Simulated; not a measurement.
```xyz
25
Lattice="5.612 0.000 0.000 -2.806 4.860 0.000 0.000 0.000 29.308" Properties=species:S:1:pos:R:3 subject="Simulated STM of 1T-HfO2 on Pt(111)" method="plane-wave DFT, PBE-D3(BJ), built-in PAW; Tersoff-Hamann images (and 1 further level or step)" program="unnamed code" settings_of_one_run="cutoff 420 eV, 12×12×1 k-mesh, Fermi-Dirac occupations, smearing width 0.05 eV, surface 1T-HfO2 on Pt(111), biases (-0.1, -0.5, -1, 0.1, 0.5, 1) V, heights (3, 5) Å, PAW set soft 2" cost="4 runs, 11 min in all on 4 threads of Intel Xeon Platinum 8488C (Sapphire Rapids), shared host (the runs of this entry)" notes="The program’s warnings: xc potential rough in thin density. Windows of 0.1 eV or less hold few states of the mesh, so their images are sensitive to sampling. The metal is strained in the plane to fit the layer, and one registry was run. Spin-orbit coupling is left out, which matters for the bands of elements this heavy." work_function="5.07 eV" filled_states_sample_bias_minus_0p1_v_setpoint_the_mean_density_at_3_a="corrugation 0.14 Å, highest over O" filled_states_sample_bias_minus_0p1_v_setpoint_the_mean_density_at_5_a="corrugation 0.014 Å, highest over O" filled_states_sample_bias_minus_0p5_v_setpoint_the_mean_density_at_3_a="corrugation 0.13 Å, highest over O" filled_states_sample_bias_minus_0p5_v_setpoint_the_mean_density_at_5_a="corrugation 0.018 Å, highest over O" filled_states_sample_bias_minus_1_v_setpoint_the_mean_density_at_3_a="corrugation 0.13 Å, highest over O" filled_states_sample_bias_minus_1_v_setpoint_the_mean_density_at_5_a="corrugation 0.016 Å, highest over O" empty_states_sample_bias_plus_0p1_v_setpoint_the_mean_density_at_3_a="corrugation 0.29 Å, highest over O" empty_states_sample_bias_plus_0p1_v_setpoint_the_mean_density_at_5_a="corrugation 0.061 Å, highest over O" empty_states_sample_bias_plus_0p5_v_setpoint_the_mean_density_at_3_a="corrugation 0.063 Å, highest over O" empty_states_sample_bias_plus_0p5_v_setpoint_the_mean_density_at_5_a="corrugation 0.0077 Å, too flat to name a site" empty_states_sample_bias_plus_1_v_setpoint_the_mean_density_at_3_a="corrugation 0.054 Å, highest over O" empty_states_sample_bias_plus_1_v_setpoint_the_mean_density_at_5_a="corrugation 0.012 Å, highest over O"
Pt    0.000    0.000    8.500
Pt   -1.403    2.430    8.500
Pt    2.806    0.000    8.500
Pt    1.403    2.430    8.500
Pt    1.403    0.810   10.763
Pt    0.000    3.240   10.763
Pt    4.209    0.810   10.763
Pt    2.806    3.240   10.763
Pt    0.003    1.622   12.988
Pt   -1.403    4.050   12.985
Pt    2.803    1.622   12.988
Pt    1.403    4.047   12.988
Pt   -0.001   -0.003   15.252
Pt   -1.400    2.430   15.252
Pt    2.804    0.003   15.252
Pt    1.403    2.430   15.280
O     1.403    2.430   18.135
O     4.209    0.810   18.156
O    -1.403    4.050   18.155
Hf    2.339    0.809   19.109
Hf    2.339    4.051   19.109
Hf   -0.469    2.430   19.109
O     0.469    4.047   20.084
O     3.270    2.430   20.084
O     0.469    0.813   20.084
```

[Logs are printed without paths, hosts, clocks, repeated set-up lines and the standing remarks that a program may print on its own settings, such as how far it seeks lower states.]

[Hosts, paths, dates, database ids (printed as entryN), source tags and the programs' standing remarks are cut or masked in the printed files.]
